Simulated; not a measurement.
Entries from a set of simulations; values are calculated unless marked as measured.

```
! title: Ti2CO2 monolayer: the cell at rest
! method: DFT PBE, scalar-relativistic, plane waves, PAW
! program: unnamed code
! settings of one run: cutoff 420 eV, 18×18×1 k-mesh, fixed occupations
! cost: 4 runs, 26 s in all on 8 threads of Arm Neoverse V2, shared host (the runs of this entry)
! notes: This run has no spin polarisation, although Ti can carry a moment. Values taken over the cell’s volume include its vacuum. The starting cell was built on a prototype and not taken from a measurement.
! space group after relaxation (within 0.01 Å): P-3m1
! lattice constant a: 3.029 Å
! lattice constant b: 3.029 Å
! area per atom: 1.59 Å²
! gap on the k-mesh: 0.335 eV
CELL_PARAMETERS angstrom
3.02931 0.00000 0.00000
-1.51465 2.62346 0.00000
0.00000 0.00000 32.60000
ATOMIC_POSITIONS crystal
C 0.00000 0.00000 0.30675
Ti 0.33333 0.66667 0.34684
Ti 0.66667 0.33333 0.26666
O 0.66667 0.33333 0.37464
O 0.33333 0.66667 0.23885
```

[Logs are printed without paths, hosts, clocks, repeated set-up lines and the standing remarks that a program may print on its own settings, such as how far it seeks lower states.]

[Hosts, paths, dates, database ids (printed as entryN), source tags and the programs' standing remarks are cut or masked in the printed files.]
